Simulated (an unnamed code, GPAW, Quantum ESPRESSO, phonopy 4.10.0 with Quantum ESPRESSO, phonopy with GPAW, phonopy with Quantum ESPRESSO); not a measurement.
# NaPbI3 (Pm-3m): frozen phonons in the unit cell

Is this structure of NaPbI3 (Pm-3m) stable at the zone centre, and do the programs agree?

Program: Quantum ESPRESSO 7.5. Level of theory: DFT LDA, scalar-relativistic, plane waves, JTH PAW pseudopotentials (first level). Results are calculated unless marked as measured.

The structure was built from a prototype and need not be the compound's stable phase.

**1. The structure**

It takes space group Pm-3m (No. 221, cubic). The conventional cell has a = 6.644 Å, b = 6.644 Å, c = 6.644 Å, α = 90.00°, β = 90.00°, γ = 90.00°. Nearest to Na lie 12 I at 4.70 Å. Nearest to Pb lie 6 I at 3.32 Å. I has 2 Pb at 3.32 Å nearest. Farther neighbours and most contacts between anions are not listed.

Coordinates:

```cif
data_structure
_symmetry_space_group_name_H-M 'Pm-3m'
_symmetry_Int_Tables_number 221
_cell_length_a 6.6444
_cell_length_b 6.6444
_cell_length_c 6.6444
_cell_angle_alpha 90.000
_cell_angle_beta 90.000
_cell_angle_gamma 90.000
_cell_volume 293.34
loop_
_atom_site_label
_atom_site_type_symbol
_atom_site_symmetry_multiplicity
_atom_site_Wyckoff_symbol
_atom_site_fract_x
_atom_site_fract_y
_atom_site_fract_z
_atom_site_occupancy
Na1 Na 1 a 0.00000 0.00000 0.00000 1
Pb1 Pb 1 b 0.50000 0.50000 0.50000 1
I1 I 3 c 0.50000 0.50000 0.00000 1
```

**2. A first look**

A cheap run with smearing and empty bands tells whether the crystal has a gap, which sets the smearing width and the k meshes later on.

This step: DFT LDA, scalar-relativistic, plane waves, PAW; PAW set soft_1 (unnamed code).

Input file input.yaml:

```yaml
crystal:
  lattice:
    - [6.6444, 0.0, 0.0]
    - [0.0, 6.6444, 0.0]
    - [0.0, 0.0, 6.6444]
  atoms:
    - { symbol: Na, position: [0.0, 0.0, 0.0] }
    - { symbol: Pb, position: [0.5, 0.5, 0.5] }
    - { symbol: I, position: [0.5, 0.5, 0.0] }
    - { symbol: I, position: [0.5, 0.0, 0.5] }
    - { symbol: I, position: [0.0, 0.5, 0.5] }
kpoints:
  mp_grid: { grid: [4, 4, 4] }
hamiltonian:
  xc: lda
  pseudopotentials: { kind: paw, paw: { folder: soft_1 }, xc_functional: pbe }
scf:
  occupations: { method: gaussian, width: 0.1 }
output:
  forces: true
  stress: true
  eigenvalues: true
```

Run with:

```sh
$ dft run input.yaml --threads 4 --pin off --max-ram 9216MiB --backend cpu --events-out ev --progress --plain --runs-dir out
```

Numbers of over 12 decimals in the logs are rounded to 6 here.

The log of the run:

```text
Engine: dft, aarch64-unknown-linux-gnu
Pseudopotentials: kind: paw
Pseudopotential: Na, paw, valence charge 9, recommended cutoff 420 eV (normal), soft_1/Na.paw
Pseudopotential: Pb, paw, valence charge 14, recommended cutoff 420 eV (normal), soft_1/Pb.paw
Pseudopotential: I, paw, valence charge 17, recommended cutoff 420 eV (normal), soft_1/I.paw
Functional definition: SPW92
  exchange = slater_x
  correlation = pw_c
Crystal: 5 atoms, lattice volume = 293.337 Å³
Basis set: ecut = 420 eV, 5743 PW (Γ)
Bands: 45, of which v1, the nominal top of the filled ones, is band 37 counted from 1 (36 counted from 0)
Symmetry: 48 space group operations
Space group: Pm-3m (ITA 221), of the structure as read, at distance tolerance 6.6e-5 Å
k-points: 10 of 64
Non-local potential: Na, projectors of the file, l = 0: 3, l = 1: 2, l = 2: 1
Non-local potential: Pb, projectors of the file, l = 0: 2, l = 1: 2, l = 2: 2, l = 3: 1
[...]
--- Forces (eV/Å), atoms counted from 1 ---
  atom   1  Na     0.00000000    -0.00000000     0.00000000
  atom   2  Pb     0.00000000    -0.00000000     0.00000000
  atom   3  I      0.00000000    -0.00000000     0.00000000
  atom   4  I      0.00000000    -0.00000000     0.00000000
  atom   5  I      0.00000000    -0.00000000     0.00000000
  max |Σ_I F_I| component: 1.41e-28 eV/Å
--- Stress (GPa, compression-positive) ---
       -2.642017      -0.000000       0.000000
        0.000000      -2.642017       0.000000
        0.000000       0.000000      -2.642017
  P = ⅓ Tr σ = -2.6420 GPa (-26.420 kbar)
--- Band table (eV; the first three rows and the last of 10) ---
  k-point 0: bands = [... 33 lower, 0.5255, 0.5511, 0.5511, 0.5511, 3.3127, 6.1655, 6.1655, 6.1655, ... 3 higher]
  k-point 1: bands = [... 33 lower, 0.4834, 0.4843, 0.5451, 0.5451, 3.6766, 4.7522, 5.9983, 5.9983, ... 3 higher]
  k-point 2: bands = [... 33 lower, 0.4445, 0.5496, 0.5496, 0.5892, 3.3634, 4.2437, 5.2881, 5.9270, ... 3 higher]
  k-point 9: bands = [... 33 lower, 0.9349, 0.9349, 0.9349, 1.1393, 2.7642, 2.7642, 2.7642, 3.7813, ... 3 higher]
[key lines of the parts left out:]
SCF converged after 8 iterations
Free energy (F): -35140.881187 eV
Fermi energy:    1.948417 eV
```

Elapsed: 2 s, on 4 threads of Arm Neoverse V2, shared host; peak memory 0.6 GiB; 6 s of CPU time.

Worked out from the results:

```
pressure          : -2.642 GPa
gap on the k-mesh : 1.625 eV
volume per atom   : 58.67 Å³
```

A gap of 1.6 eV opens on this mesh, so the crystal is taken as an insulator; the start stands at -2.6 GPa.

**3. Relaxing the cell, Quantum ESPRESSO LDA**

A level has its own equilibrium cell, which is sought here; levels that aren't relaxed below take the first one's cell. Plane waves with JTH PAW potentials: the basis doesn't move with the atoms and converges with the cutoff.

This step: DFT LDA, scalar-relativistic, plane waves, JTH PAW pseudopotentials (Quantum ESPRESSO 7.5).

Input file relax.py:

```python
import os
import numpy as np
from ase.io import read, write
from ase.calculators.espresso import Espresso, EspressoProfile
from ase.constraints import FixSymmetry
from ase.optimize import BFGS
from ase.filters import FrechetCellFilter

def calculator(label):
    return Espresso(profile=EspressoProfile(command='mpirun -n 4 pw.x -nk 4', pseudo_dir=os.path.abspath('pseudo')), directory=label,
                    pseudopotentials={'Na': 'Na.upf', 'Pb': 'Pb.upf', 'I': 'I.upf'}, kpts=(4, 4, 4),
                    input_data=dict(ecutwfc=68.0, ecutrho=340.0, occupations='smearing', smearing='gaussian', degauss=0.002, conv_thr=1e-10,
                                    mixing_beta=0.7, electron_maxstep=200, tprnfor=True, tstress=True))

atoms = read('POSCAR')
atoms.set_constraint(FixSymmetry(atoms, symprec=1e-3))
atoms.calc = calculator('relax')
opt = BFGS(FrechetCellFilter(atoms), trajectory='relax.traj')
if not opt.run(fmax=0.002, steps=80):
    raise RuntimeError('relaxation not converged')
print('cell', atoms.cell.cellpar().round(4), 'volume per atom', round(atoms.get_volume() / len(atoms), 4))
```

Input file POSCAR:

```
Na Pb I 
 1.0000000000000000
     6.6444000000000001    0.0000000000000000    0.0000000000000000
     0.0000000000000000    6.6444000000000001    0.0000000000000000
     0.0000000000000000    0.0000000000000000    6.6444000000000001
 Na  Pb  I  
   1   1   3
Direct
  0.0000000000000000  0.0000000000000000  0.0000000000000000
  0.5000000000000000  0.5000000000000000  0.5000000000000000
  0.5000000000000000  0.5000000000000000  0.0000000000000000
  0.5000000000000000  0.0000000000000000  0.5000000000000000
  0.0000000000000000  0.5000000000000000  0.5000000000000000
```

Run with:

```sh
$ python relax.py
```

The log of the run:

```text
[clock times left out]
Step          Energy          fmax
BFGS:    0   -27999.636255        0.969211
BFGS:    1   -27999.675858        0.946769
BFGS:    2   -28000.122340        0.523876
BFGS:    3   -28000.263158        0.079085
BFGS:    4   -28000.266146        0.011995
BFGS:    5   -28000.266160        0.000128
cell [ 6.1445  6.1445  6.1445 90.     90.     90.    ] volume per atom 46.3974
```

Hardware: 4 MPI ranks.

The steps of the relaxation:

```
step  energy less that of the first step (eV)  volume (Å³)
   1                                   0.0000       293.34
   2                                  -0.0396       290.91
   3                                  -0.4861       258.01
   4                                  -0.6269       228.84
   5                                  -0.6299       232.47
   6                                  -0.6299       231.99
```

```
conventional cell, symmetrised  before  after   change
                         a (Å)   6.644  6.145   -7.5 %
                         b (Å)   6.644  6.145   -7.5 %
                         c (Å)   6.644  6.145   -7.5 %
              volume (Å³/atom)   58.67  46.40  -20.9 %
```

Final coordinates:

```
Na Pb I
1.0
     6.14452    0.00000    0.00000
     0.00000    6.14452    0.00000
     0.00000    0.00000    6.14452
Na Pb I
1 1 3
Direct
  0.00000 0.00000 0.00000
  0.50000 0.50000 0.50000
  0.50000 0.50000 0.00000
  0.50000 0.00000 0.50000
  0.00000 0.50000 0.50000
```

Worked out from the results:

```
volume per atom : 46.40 Å³
```

The cutoff is raised for this step, since the stress converges more slowly than the forces and a low one would shrink the cell.

**4. Forces on displaced atoms, Quantum ESPRESSO LDA (own cell)**

At the zone centre all cells move alike, so single atoms of the unit cell are moved, by 0.02 Å along the few directions that symmetry leaves unlike.

Input file forces.py:

```python
import os
import numpy as np
from ase.io import read, write
from ase.calculators.espresso import Espresso, EspressoProfile
from glob import glob

def calculator(label):
    return Espresso(profile=EspressoProfile(command='mpirun -n 4 pw.x -nk 4', pseudo_dir=os.path.abspath('pseudo')), directory=label,
                    pseudopotentials={'Na': 'Na.upf', 'Pb': 'Pb.upf', 'I': 'I.upf'}, kpts=(4, 4, 4),
                    input_data=dict(ecutwfc=50.0, ecutrho=250.0, occupations='smearing', smearing='gaussian', degauss=0.002, conv_thr=1e-10,
                                    mixing_beta=0.7, electron_maxstep=200, tprnfor=True, tstress=False))

forces = []
for name in sorted(glob('POSCAR-*')):
    atoms = read(name, format='vasp')
    atoms.calc = calculator(name.replace('POSCAR', 'disp'))
    forces.append(atoms.get_forces())
    print(name, 'energy', round(atoms.get_potential_energy(), 6), 'eV  largest force', round(float(abs(forces[-1]).max()), 5), 'eV/A', flush=True)
np.save('forces.npy', np.array(forces))
```

Input file POSCAR:

```
Na Pb I 
 1.0000000000000000
     6.1445204999999978    0.0000000000000000    0.0000000000000000
     0.0000000000000000    6.1445204999999978    0.0000000000000000
     0.0000000000000000    0.0000000000000000    6.1445204999999978
 Na  Pb  I  
   1   1   3
Direct
  0.0000000000000000  0.0000000000000000  0.0000000000000000
  0.5000000000000000  0.5000000000000000  0.5000000000000000
  0.5000000000000000  0.5000000000000000  0.0000000000000000
  0.5000000000000000  0.0000000000000000  0.5000000000000000
  0.0000000000000000  0.5000000000000000  0.5000000000000000
```

Input file displace.py:

```python
import phonopy
from phonopy.interface.calculator import read_crystal_structure, write_supercells_with_displacements

cell, info = read_crystal_structure('POSCAR', interface_mode='vasp')
ph = phonopy.Phonopy(cell, supercell_matrix=[1, 1, 1], primitive_matrix='P')
ph.generate_displacements(distance=0.02)
write_supercells_with_displacements('vasp', ph.supercell, ph.supercells_with_displacements)
ph.save('phonopy_disp.yaml')
print(len(ph.supercells_with_displacements), 'displaced supercells of', len(ph.supercell), 'atoms')
```

Run with:

```sh
$ python displace.py
$ python forces.py
```

The log of the run:

```text
POSCAR-001 energy -28000.195412 eV  largest force 0.0099 eV/A
POSCAR-002 energy -28000.194956 eV  largest force 0.04623 eV/A
POSCAR-003 energy -28000.195059 eV  largest force 0.04113 eV/A
```

The largest force components lie between 0.0099 and 0.046 eV/Å. The forces are taken at 50 Ry, well under the cutoff of the relaxation, so they carry a larger basis error.

**5. From forces to phonons, Quantum ESPRESSO LDA (own cell)**

Forces over shifts give the constants, symmetry fills in the rest, and the drift of the forces is removed so that the acoustic modes vanish at Γ.

Input file phonons.py:

```python
import numpy as np
import phonopy

ph = phonopy.load('phonopy_disp.yaml', produce_fc=False, is_nac=False)
f = np.load('forces.npy')
ph.forces = f - f.mean(axis=1, keepdims=True)
ph.produce_force_constants()
ph.symmetrize_force_constants()
ph.run_qpoints([[0, 0, 0]])
print('THz', np.round(ph.qpoints.frequencies[0], 3))
ph.set_irreps([0, 0, 0], degeneracy_tolerance=0.05)
ph.show_irreps()
```

Run with:

```sh
$ python phonons.py
```

The log of the run:

```text
THz [-2.436 -2.436 -2.436 -0.907 -0.907 -0.907 -0.253 -0.253 -0.253 -0.
  0.     0.     2.805  2.805  2.805]

-------------------------------
  Irreducible representations
-------------------------------
q-point: [0. 0. 0.]
Point group: m-3m
Point group at q-point: m-3m

Original rotation matrices:

     1         2         3         4         5         6
 --------  --------  --------  --------  --------  --------
  1  0  0  -1  0  0   0 -1  0   0  1  0  -1  0  0   1  0  0
  0  1  0   0 -1  0   1  0  0  -1  0  0   0 -1  0   0  1  0
  0  0  1   0  0 -1   0  0  1   0  0 -1   0  0  1   0  0 -1

     7         8         9        10        11        12
 --------  --------  --------  --------  --------  --------
  0  1  0   0 -1  0   1  0  0  -1  0  0   0 -1  0   0  1  0
 -1  0  0   1  0  0   0 -1  0   0  1  0  -1  0  0   1  0  0
  0  0  1   0  0 -1   0  0 -1   0  0  1   0  0 -1   0  0  1

    13        14        15        16        17        18
 --------  --------  --------  --------  --------  --------
 -1  0  0   1  0  0   0  1  0   0 -1  0   0  0  1   0  0 -1
  0  1  0   0 -1  0   1  0  0  -1  0  0   1  0  0  -1  0  0
  0  0 -1   0  0  1   0  0 -1   0  0  1   0  1  0   0 -1  0

    19        20        21        22        23        24
 --------  --------  --------  --------  --------  --------
  0  0  1   0  0 -1   0  0  1   0  0 -1   0  0  1   0  0 -1
  0 -1  0   0  1  0  -1  0  0   1  0  0   0  1  0   0 -1  0
  1  0  0  -1  0  0   0 -1  0   0  1  0  -1  0  0   1  0  0

    25        26        27        28        29        30
 --------  --------  --------  --------  --------  --------
  0  0 -1   0  0  1   0  0 -1   0  0  1   0  0 -1   0  0  1
  1  0  0  -1  0  0   0 -1  0   0  1  0  -1  0  0   1  0  0
  0 -1  0   0  1  0  -1  0  0   1  0  0   0  1  0   0 -1  0

    31        32        33        34        35        36
 --------  --------  --------  --------  --------  --------
  0  0 -1   0  0  1   0  1  0   0 -1  0   1  0  0  -1  0  0
[...]
37        38        39        40        41        42
 --------  --------  --------  --------  --------  --------
[...]
43        44        45        46        47        48
 --------  --------  --------  --------  --------  --------
[...]
Transformation matrix:

 1.000  0.000  0.000
 0.000  1.000  0.000
 0.000  0.000  1.000

Rotation matrices after transformation matrix:

     E         i        C4        S4       C4^2       sgh
 --------  --------  --------  --------  --------  --------
[...]
C4        S4       C4^2       sgh       C2        sgd
 --------  --------  --------  --------  --------  --------
[...]
C4^2       sgh       C2        sgd       C3        S6
 --------  --------  --------  --------  --------  --------
[...]
C2        sgd       C3        S6        C4        S4
 --------  --------  --------  --------  --------  --------
[...]
C3        S6        C2        sgd       C3        S6
 --------  --------  --------  --------  --------  --------
[...]
C4        S4        C3        S6        C4        S4
 --------  --------  --------  --------  --------  --------
[...]
0  1  0   0 -1  0   0  0  1   0  0 -1   0  0  1   0  0 -1
  1  0  0  -1  0  0   1  0  0  -1  0  0   0 -1  0   0  1  0

    C3        S6        C2        sgd       C3        S6
 --------  --------  --------  --------  --------  --------
  0 -1  0   0  1  0  -1  0  0   1  0  0   0 -1  0   0  1  0
  0  0  1   0  0 -1   0  0  1   0  0 -1   0  0 -1   0  0  1
 -1  0  0   1  0  0   0  1  0   0 -1  0   1  0  0  -1  0  0

    C2        sgd       C3        S6        C4        S4
 --------  --------  --------  --------  --------  --------
 -1  0  0   1  0  0   0  1  0   0 -1  0   1  0  0  -1  0  0
  0  0 -1   0  0  1   0  0 -1   0  0  1   0  0 -1   0  0  1
  0 -1  0   0  1  0  -1  0  0   1  0  0   0  1  0   0 -1  0

Character table:

  1 (  -2.436): T1u
    ( 3,   0.0) ( 3, 180.0) ( 1,   0.0) ( 1, 180.0) ( 1, 180.0) ( 1,   0.0)
    ( 1,   0.0) ( 1, 180.0) ( 1, 180.0) ( 1,   0.0) ( 1, 180.0) ( 1,   0.0)
    ( 1, 180.0) ( 1,   0.0) ( 1, 180.0) ( 1,   0.0) ( 0,   0.0) ( 0,   0.0)
    ( 1, 180.0) ( 1,   0.0) ( 0,   0.0) ( 0,   0.0) ( 1,   0.0) ( 1, 180.0)
    ( 0,   0.0) ( 0,   0.0) ( 1, 180.0) ( 1,   0.0) ( 0,   0.0) ( 0,   0.0)
    ( 1,   0.0) ( 1, 180.0) ( 0,   0.0) ( 0,   0.0) ( 1,   0.0) ( 1, 180.0)
    ( 0,   0.0) ( 0,   0.0) ( 1, 180.0) ( 1,   0.0) ( 0,   0.0) ( 0,   0.0)
    ( 1, 180.0) ( 1,   0.0) ( 0,   0.0) ( 0,   0.0) ( 1,   0.0) ( 1, 180.0)

  4 (  -0.907): T2u
    ( 3,   0.0) ( 3, 180.0) ( 1, 180.0) ( 1,   0.0) ( 1, 180.0) ( 1,   0.0)
    ( 1, 180.0) ( 1,   0.0) ( 1, 180.0) ( 1,   0.0) ( 1,   0.0) ( 1, 180.0)
    ( 1, 180.0) ( 1,   0.0) ( 1,   0.0) ( 1, 180.0) ( 0,   0.0) ( 0,   0.0)
    ( 1,   0.0) ( 1, 180.0) ( 0,   0.0) ( 0,   0.0) ( 1, 180.0) ( 1,   0.0)
    ( 0,   0.0) ( 0,   0.0) ( 1,   0.0) ( 1, 180.0) ( 0,   0.0) ( 0,   0.0)
    ( 1, 180.0) ( 1,   0.0) ( 0,   0.0) ( 0,   0.0) ( 1, 180.0) ( 1,   0.0)
    ( 0,   0.0) ( 0,   0.0) ( 1,   0.0) ( 1, 180.0) ( 0,   0.0) ( 0,   0.0)
    ( 1,   0.0) ( 1, 180.0) ( 0,   0.0) ( 0,   0.0) ( 1, 180.0) ( 1,   0.0)

  7 (  -0.253): T1u
[...]
10 (  -0.000): T1u
[...]
13 (   2.805): T1u
    ( 3,   0.0) ( 3, 180.0) ( 1,   0.0) ( 1, 180.0) ( 1, 180.0) ( 1,   0.0)
    ( 1,   0.0) ( 1, 180.0) ( 1, 180.0) ( 1,   0.0) ( 1, 180.0) ( 1,   0.0)
    ( 1, 180.0) ( 1,   0.0) ( 1, 180.0) ( 1,   0.0) ( 0,   0.0) ( 0,   0.0)
    ( 1, 180.0) ( 1,   0.0) ( 0,   0.0) ( 0,   0.0) ( 1,   0.0) ( 1, 180.0)
    ( 0,   0.0) ( 0,   0.0) ( 1, 180.0) ( 1,   0.0) ( 0,   0.0) ( 0,   0.0)
    ( 1,   0.0) ( 1, 180.0) ( 0,   0.0) ( 0,   0.0) ( 1,   0.0) ( 1, 180.0)
    ( 0,   0.0) ( 0,   0.0) ( 1, 180.0) ( 1,   0.0) ( 0,   0.0) ( 0,   0.0)
    ( 1, 180.0) ( 1,   0.0) ( 0,   0.0) ( 0,   0.0) ( 1,   0.0) ( 1, 180.0)
```

Worked out from the results:

```
highest optical zone-centre mode (no LO-TO term) : 93.57 cm⁻¹
lowest optical zone-centre mode                  : -81.25 cm⁻¹
```

No LO-TO term; unit eigenvectors of the mass-weighted matrix. Modes at Γ, with each element's share of the kinetic energy (negative means imaginary):

```
mode  frequency (cm⁻¹)  symmetry  Na %  Pb %  I %
   1             -81.2       T1u    89     0   11
   2             -81.2       T1u    89     0   11
   3             -81.2       T1u    89     0   11
   4             -30.2       T2u     0     0  100
   5             -30.2       T2u     0     0  100
   6             -30.2       T2u     0     0  100
   7              -8.4       T1u     7    39   54
   8              -8.4       T1u     7    39   54
   9              -8.4       T1u     7    39   54
  10               0.0       T1u     4    34   62
  11               0.0       T1u     4    34   62
  12               0.0       T1u     4    34   62
  13              93.6       T1u     0    27   73
  14              93.6       T1u     0    27   73
  15              93.6       T1u     0    27   73
```

Displacements in mode 3 (-81.2 cm⁻¹), the largest set to 1:
```
Na1  1.00  0.00  0.00
Pb2  0.02  0.00  0.00
I3  -0.11  0.00  0.00
I4  -0.11  0.00  0.00
I5   0.00  0.00  0.00
```

Displacements in mode 13 (93.6 cm⁻¹), the largest set to 1:
```
Na1 -0.05  0.00  0.00
Pb2 -0.48  0.00  0.00
I3  -0.10  0.00  0.00
I4  -0.10  0.00  0.00
I5   1.00  0.00  0.00
```

The lowest optical mode at Γ is imaginary, 81i cm⁻¹.

**6. Displaced cells, GPAW LDA dzp**

Atomic orbitals (dzp) on a grid make a smaller and less complete basis than plane waves.

This step: DFT LDA, scalar-relativistic, numerical atomic orbitals (dzp), GPAW PAW setups (GPAW 26.7.0).

Input file forces.py:

```python
import os
import numpy as np
from ase.io import read, write
from gpaw import GPAW, FermiDirac
from glob import glob
from ase.parallel import parprint, world

def calculator(label):
    return GPAW(mode='lcao', basis='dzp', h=0.14, xc='LDA', kpts={'size': (4, 4, 4), 'gamma': True},
                occupations=FermiDirac(0.01), convergence={'density': 1e-7}, maxiter=200, txt=label + '.txt')

forces = []
for name in sorted(glob('POSCAR-*')):
    atoms = read(name, format='vasp')
    atoms.calc = calculator(name.replace('POSCAR', 'disp'))
    forces.append(atoms.get_forces())
    parprint(name, 'energy', round(atoms.get_potential_energy(), 6), 'eV  largest force', round(float(abs(forces[-1]).max()), 5), 'eV/A', flush=True)
if world.rank == 0:
    np.save('forces.npy', np.array(forces))
```

POSCAR is that of step 4.

displace.py is that of step 4.

Run with:

```sh
$ python displace.py
$ mpirun -n 4 gpaw python forces.py
```

The log of the run:

```text
POSCAR-001 energy -13.78122 eV  largest force 0.01179 eV/A
POSCAR-002 energy -13.780738 eV  largest force 0.05561 eV/A
POSCAR-003 energy -13.780913 eV  largest force 0.04227 eV/A
```

Worked out from the results:

```yaml
net_force_left_over_by_displaced_cell: 4.60e-4, 0.0054, 0.00592 eV/Å
```

The largest force components lie between 0.012 and 0.056 eV/Å. The forces don't sum to zero: up to 0.0059 eV/Å is left over, a ripple of the grid that the frequencies inherit.

(Continued in part 2 of 2.)

[Host names and launcher messages were left out of these logs when they were recorded.]

[Logs are printed without paths, hosts, clocks, repeated set-up lines and the standing remarks that a program may print on its own settings, such as how far it seeks lower states.]

[Hosts, paths, dates, database ids (printed as entryN), source tags and the programs' standing remarks are cut or masked in the printed files.]
